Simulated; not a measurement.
Computed results, one entry a study.

### Relaxing Ge, the end x = 1 of the diamond Si-Ge line (64 atoms)

The cell holds 64 atoms: 64 Ge. Its edges and angles: a = 11.620 Å, b = 11.716 Å, c = 11.604 Å, α = 88.5°, β = 89.4°, γ = 91.6°. It derives from Ge. diamond Si-Ge: 64 atoms, 64 of 64 Si sites given to Ge at random, cell and internal coordinates interpolated linearly between the end members (Vegard's rule), displaced by a Gaussian of 0.02 Å. Lattice constants are starting values near those of PBE; then relaxed.

- method: Kohn-Sham DFT, PBE, PAW (set soft_2), plane waves
- program: unnamed code
- settings of one run: cutoff 420 eV, 1×1×1 k-mesh, Fermi-Dirac occupations, smearing width 0.025 eV, threads 4, repeats 1×1×1, PAW set soft 2
- cost: 5 runs, 1.9 h in all on 4 threads of Arm Neoverse V1, shared host (the runs of this entry)
- notes: One k-point samples the zone, so gaps and level spacings can miss the band edges. The host structure and its lattice constant were typed by rule, without a check against the phase diagram. Only the Γ point is sampled in the main run, in a cell whose shortest periodic width is 12 Å.
- energy change in the relaxation: -18.01 meV/atom
- r.m.s. displacement: 0.048 Å
- largest displacement: 0.086 Å
- free energy per atom: -4294.8655 eV/atom
- density: 4.89 g/cm³
- pressure: -0.003173 GPa
- r.m.s. force component: 0.00579 eV/Å
- spacing of highest filled and lowest empty level: 0.2154 eV
- wall time of the 5 DFT runs: 1.9 h

Relaxation lowers the energy by 18.0 meV/atom and moves atoms by 0.048 Å r.m.s.; the r.m.s. force component goes from 0.23 to 0.0058 eV/Å. Displacements are taken in the final cell, so they leave out its strain. By the final cutoffs no bond was broken or made. The cell grew by 3.2 % in volume.

[Hosts, paths, dates, database ids (printed as entryN), source tags and the programs' standing remarks are cut or masked in the printed files.]
